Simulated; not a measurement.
# I(V) of Ag(100) / 4.0 Å vacuum / Au(100), part 2 of 2

Aim: the current through Ag(100) / 4.0 Å vacuum / Au(100) against voltage, with the density solved under bias.

unnamed code; plane-wave DFT, LDA, PAW files; density and current solved under bias between two reservoirs (Landauer), atoms on ideal sites; PAW set soft_1 (the session's first sound run).

So far. Step 2 (Current against voltage): The biased cycles converged, and the potential of a lead differs from one period to the next by at most 191 meV, more than the few hundredths of an eV wanted.

**4. The same junction, with changed settings**

A repeat with a changed input, to see how far the result depends on it.

This step: plane-wave DFT, LDA, PAW files; density and current solved under bias between two reservoirs (Landauer), atoms on ideal sites; changed: scf.mixing.algorithm = "msr1", scf.mixing.beta = 0.2, hamiltonian.dispersion = "d4", crystal.symmetry = {"detect": false}; PAW set soft_1.

File input.yaml:

```yaml
crystal:
  lattice:
    - [2.8893797293, 0.0, 0.0]
    - [0.0, 2.8893797293, 0.0]
    - [0.0, 0.0, 62.817280045]
  atoms:
    - { symbol: Ag, position: [0.0, 0.0, 0.1114343059] }
    - { symbol: Ag, position: [0.5, 0.5, 0.1439587959] }
    - { symbol: Ag, position: [0.0, 0.0, 0.176483286] }
    - { symbol: Ag, position: [0.5, 0.5, 0.2090077761] }
    - { symbol: Ag, position: [0.0, 0.0, 0.2415322661] }
    - { symbol: Ag, position: [0.5, 0.5, 0.2740567562] }
    - { symbol: Ag, position: [0.0, 0.0, 0.3065812462] }
    - { symbol: Ag, position: [0.5, 0.5, 0.3391057363] }
    - { symbol: Ag, position: [0.0, 0.0, 0.3716302263] }
    - { symbol: Ag, position: [0.5, 0.5, 0.4041547164] }
    - { symbol: Ag, position: [0.0, 0.0, 0.4366792064] }
    - { symbol: Ag, position: [0.5, 0.5, 0.4692036965] }
    - { symbol: Au, position: [0.5, 0.5, 0.5328804427] }
    - { symbol: Au, position: [0.0, 0.0, 0.5652154656] }
    - { symbol: Au, position: [0.5, 0.5, 0.5975504884] }
    - { symbol: Au, position: [0.0, 0.0, 0.6298855113] }
    - { symbol: Au, position: [0.5, 0.5, 0.6622205341] }
    - { symbol: Au, position: [0.0, 0.0, 0.694555557] }
    - { symbol: Au, position: [0.5, 0.5, 0.7268905798] }
    - { symbol: Au, position: [0.0, 0.0, 0.7592256027] }
    - { symbol: Au, position: [0.5, 0.5, 0.7915606255] }
    - { symbol: Au, position: [0.0, 0.0, 0.8238956484] }
    - { symbol: Au, position: [0.5, 0.5, 0.8562306713] }
    - { symbol: Au, position: [0.0, 0.0, 0.8885656941] }
  symmetry: { detect: false }
kpoints:
  mp_grid: { grid: [7, 7, 1] }
hamiltonian:
  xc: lda
  dispersion: d4
  pseudopotentials: { kind: paw, paw: { folder: soft_1 }, xc_functional: pbe }
scf:
  occupations: { method: fermi_dirac, width: 0.1 }
  max_iter: 80
  mixing: { algorithm: msr1, beta: 0.2 }
output:
  current_voltage:
    leads: [[5, 7], [17, 19]]
    bias: [0.3, -0.3, 0.6, -0.6]
    kmesh: [14, 14]
    de: 0.036
    electrode_ends: [11, 12]
  write_potential: true
  write_density: true
  volumetric_format: npy
```

Run with:

```
$ dft run input.yaml --threads 4 --pin off --max-ram 15360MiB --backend cpu --events-out ev --progress --plain --runs-dir out
```

Numbers of over 12 decimals in the logs are rounded to 6 here.

Log:

```text
Warning: the engine holds no damping parameters fitted to this dispersion correction and functional, so the run takes those fitted to pbe (hamiltonian.dispersion, under Limitations)
[...]
Crystal: 24 atoms, lattice volume = 524.431 Å³
Basis set: ecut = 420 eV, 10197 PW (Γ)
Bands: 274, of which v1, the nominal top of the filled ones, is band 228 counted from 1 (227 counted from 0)
Symmetry: 1 space group operations
k-points: 25 of 49 (time reversal used)
[...]
SCF iter   1: F=—  HF=-243915.344801 eV  |F-HF|=—  |Δ(HF+E_count)|=         —  Δρ=7.18e-2  dr2=9.63e1  ethr=3.10e-3  ⟨swp⟩=5.7  Hψ=24405  notcnv=0  defer=346
[...]
SCF iter  11: F=-243906.417753 eV  HF=-243906.417753 eV  |F-HF|=1.08e-8  |Δ(HF+E_count)|=   1.74e-7  Δρ=1.50e-6  dr2=1.44e-8  ethr=2.19e-11  ⟨swp⟩=13.8  Hψ=32522  notcnv=0
SCF 1 converged in 11 iterations: F = -243906.417753 eV  dr2 = 1.44e-8
[...]
bias +0 V, iteration  1: dr2 1.12e-1 eV, mean Fermi level 13.2711 eV
bias +0 V, iteration  2: dr2 6.79e-2 eV, mean Fermi level 13.2724 eV
bias +0 V, iteration  3: dr2 2.28e-3 eV, mean Fermi level 13.2727 eV
bias +0 V, iteration  4: dr2 1.77e-4 eV, mean Fermi level 13.2717 eV
bias +0 V, iteration  5: dr2 2.80e-4 eV, mean Fermi level 13.2705 eV
bias +0 V, iteration  6: dr2 1.28e-5 eV, mean Fermi level 13.2706 eV
bias +0 V, iteration  7: dr2 1.00e-6 eV, mean Fermi level 13.2706 eV
bias +0 V, iteration  8: dr2 2.59e-7 eV, mean Fermi level 13.2705 eV
bias +0 V, iteration  9: dr2 4.91e-8 eV, mean Fermi level 13.2704 eV
bias +0.3 V, iteration  1: dr2 8.89e0 eV, mean Fermi level 13.2853 eV
bias +0.3 V, iteration  2: dr2 1.59e0 eV, mean Fermi level 13.2752 eV
bias +0.3 V, iteration  3: dr2 2.35e-4 eV, mean Fermi level 13.2725 eV
bias +0.3 V, iteration  4: dr2 5.27e-5 eV, mean Fermi level 13.2720 eV
bias +0.3 V, iteration  5: dr2 1.67e-5 eV, mean Fermi level 13.2722 eV
bias +0.3 V, iteration  6: dr2 6.87e-7 eV, mean Fermi level 13.2721 eV
bias +0.3 V, iteration  7: dr2 7.69e-8 eV, mean Fermi level 13.2721 eV
bias -0.3 V, iteration  1: dr2 6.48e-4 eV, mean Fermi level 13.2704 eV
bias -0.3 V, iteration  2: dr2 6.20e-5 eV, mean Fermi level 13.2714 eV
bias -0.3 V, iteration  3: dr2 2.42e-6 eV, mean Fermi level 13.2717 eV
bias -0.3 V, iteration  4: dr2 3.48e-6 eV, mean Fermi level 13.2719 eV
bias -0.3 V, iteration  5: dr2 5.17e-8 eV, mean Fermi level 13.2719 eV
bias +0.6 V, iteration  1: dr2 1.01e-2 eV, mean Fermi level 13.2708 eV
bias +0.6 V, iteration  2: dr2 3.49e-5 eV, mean Fermi level 13.2714 eV
bias +0.6 V, iteration  3: dr2 1.01e-5 eV, mean Fermi level 13.2717 eV
bias +0.6 V, iteration  4: dr2 1.24e-5 eV, mean Fermi level 13.2721 eV
bias +0.6 V, iteration  5: dr2 7.29e-8 eV, mean Fermi level 13.2719 eV
bias -0.6 V, iteration  1: dr2 2.23e-3 eV, mean Fermi level 13.2712 eV
bias -0.6 V, iteration  2: dr2 3.13e-4 eV, mean Fermi level 13.2718 eV
bias -0.6 V, iteration  3: dr2 1.62e-5 eV, mean Fermi level 13.2722 eV
bias -0.6 V, iteration  4: dr2 3.35e-7 eV, mean Fermi level 13.2723 eV
bias -0.6 V, iteration  5: dr2 2.40e-8 eV, mean Fermi level 13.2724 eV
transmission: 320 of 3200 steps passed
transmission: 640 of 3200 steps passed
[...]
transmission: 3200 of 3200 steps passed
[...]
SCF converged after 11 iterations
Free energy (F): -243906.417753 eV
[...]
Internal energy: -243906.233211 eV  (E = F + TS)
E sigma→0 (E₀):  -243906.325482 eV
Entropy (-TS):   -0.184542 eV (-7.689 meV/atom)
Fermi energy:    13.255603 eV
[...]
--- Band table (eV; the first three rows and the last of 25) ---
  k-point 0: bands = [... 224 lower, 11.2671, 11.3656, 11.3656, 11.4938, 11.5531, 11.5690, 11.6137, 11.6137, ... 42 higher]
  k-point 1: bands = [... 224 lower, 11.2967, 11.3644, 11.3848, 11.4501, 11.5102, 11.5853, 11.6484, 11.6616, ... 42 higher]
  k-point 2: bands = [... 224 lower, 11.3836, 11.4319, 11.5469, 11.5631, 11.6783, 11.8478, 12.5871, 12.7898, ... 42 higher]
  k-point 24: bands = [... 224 lower, 12.7121, 12.8170, 13.2476, 13.3284, 13.8683, 13.9757, 14.4211, 14.4780, ... 42 higher]
--- Current–voltage curve ---
[...]
electrodes : end at 29.47 and 33.47 Å
  density    : 287 bands, filled at a thermal energy of 1.000e-1 eV; current at 300 K
[...]
-0.3    -5.7174e-6          -5.8461e-6           -5.7159e-6      7.3638e-11     -0.234          -5.58e-3          186.2   5
[...]
-0.6    -1.1471e-5          -1.1722e-5           -1.1474e-5      1.9462e-10     -0.466          -1.11e-2          181.8   5
  At 0 V the conductance is 1.9125e-5 S, 2.2909e14 S/m².
```

The job ended after 17 min (4 threads of Intel Xeon Platinum 8488C (Sapphire Rapids), shared host; peak memory 5.4 GiB).

This step gave:

```yaml
free_energy: -243906.4178 eV
energy_at_zero_smearing: -243906.3255 eV
voltage_drop_at_0p6_v: 0.4712 V
```

Cell area 8.349 Å². Current through one cell, I against bias:

```
bias (V)  current through one cell, I (μA)
  -0.600                             -11.5
  -0.300                             -5.72
   0.000                                 0
   0.300                              5.71
   0.600                              11.3
```

Curves for up to five of the biases; the window between the two Fermi levels is ±V/2. Transmission per spin, zone mean against energy, zero at the mean Fermi level; read off at these points:

```csv
energy (eV),0 V,0.3 V,-0.3 V,0.6 V,-0.6 V
-0.576,-,-,-,0.202,0.206
-0.504,-,-,-,0.207,0.211
-0.396,-,0.213,0.218,0.216,0.217
-0.324,-,0.220,0.223,0.220,0.223
-0.252,0.227,0.225,0.226,0.224,0.229
-0.180,0.232,0.231,0.232,0.230,0.235
-0.072,0.241,0.240,0.242,0.239,0.231
0.000,0.247,0.246,0.248,0.248,0.246
0.072,0.254,0.252,0.247,0.249,0.252
0.180,0.254,0.261,0.261,0.260,0.262
0.252,0.261,0.259,0.268,0.266,0.268
0.324,-,0.271,0.275,0.274,0.275
0.396,-,0.279,0.278,0.282,0.281
0.504,-,-,-,0.287,0.280
0.576,-,-,-,0.294,0.297
```

Table of open channels of the leads at 0 V, zone mean by energy, zero at the Fermi level:

```csv
energy (eV),channels left,channels right
-0.288,0.923,0.862
-0.252,0.923,0.862
-0.216,0.923,0.883
-0.180,0.903,0.903
-0.144,0.883,0.903
-0.108,0.883,0.903
-0.072,0.883,0.903
-0.036,0.923,0.944
0.000,0.923,0.944
0.036,0.923,0.944
0.072,0.923,0.944
0.108,0.923,0.944
0.144,0.883,0.944
0.180,0.883,0.985
0.216,0.923,0.985
0.252,0.923,0.944
0.288,0.944,0.985
```

Table of Hartree potential energy less that at 0 V, planar mean by z:

```
z (Å)  0.3 V (eV)  -0.3 V (eV)  0.6 V (eV)  -0.6 V (eV)
  0.0    -0.00226      -0.0064      1.8e-4     -0.00934
  2.5      0.0643      -0.0734       0.138       -0.147
  5.0       0.129       -0.134       0.271       -0.273
  7.5       0.147       -0.146       0.299       -0.297
 10.0       0.143       -0.144       0.291       -0.291
 12.5       0.135       -0.137       0.278       -0.277
 15.0       0.126       -0.127       0.258       -0.258
 17.5       0.121       -0.119       0.245       -0.239
 20.0       0.122       -0.118       0.242       -0.235
 22.5       0.115       -0.110       0.227       -0.220
 25.0       0.119       -0.117       0.236       -0.234
 27.5       0.117       -0.114       0.231       -0.231
 30.0       0.116       -0.113       0.230       -0.228
 32.5      -0.103        0.105      -0.209        0.207
 35.0      -0.113        0.114      -0.229        0.225
 37.5      -0.118        0.120      -0.239        0.238
 40.0      -0.116        0.119      -0.234        0.236
 42.5      -0.118        0.121      -0.239        0.241
 45.0      -0.120        0.121      -0.243        0.242
 47.5      -0.128        0.128      -0.262        0.260
 50.0      -0.136        0.135      -0.278        0.276
 52.5      -0.142        0.142      -0.288        0.289
 55.0      -0.143        0.145      -0.293        0.296
 57.5      -0.137        0.133      -0.278        0.276
 60.0     -0.0767       0.0696      -0.154        0.147
 62.5     -0.0107      0.00215     -0.0173      0.00822
```

The conductance at 0 V is unchanged within 0.05 %.

**5. Summary of results**

```json
{"conductance at 0 V": "2.3e14 S/m²", "current density at -0.6 V": "-1.37e14 A/m²", "current density at -0.3 V": "-6.85e13 A/m²", "current density at 0.3 V": "6.84e13 A/m²", "current density at 0.6 V": "1.36e14 A/m²", "voltage drop at 0.6 V": "0.471 V"}
```

In words: The junction passes 1.4e14 A/m² at 0.6 V and has a conductance of 2.3e14 S/m² at 0 V. With 0.25 G0 per surface cell the junction lies between tunnelling and contact. 78.5 % of the bias falls between the cuts in the two leads at 0.6 V, the rest at the reservoirs. From 0.3 to 0.6 V in size, I/V changes by a factor of 0.99 on the positive branch (near linear) and 1.0 on the negative one (near linear). At ±0.6 V the two directions differ by 1.1 % (1.0 % on the half mesh), too little to show a rectification. The leads' potential fails to repeat by up to 191 meV, more than the few hundredths of an eV wanted. On every other k-point the current differs by up to 2.6 % (at 0.3 V), a sign, though no proof, that the mesh serves. Spin-orbit coupling is left out, which matters for Au.

[Logs are printed without paths, hosts, clocks, repeated set-up lines and the standing remarks that a program may print on its own settings, such as how far it seeks lower states.]

[Hosts, paths, dates, database ids (printed as entryN), source tags and the programs' standing remarks are cut or masked in the printed files.]
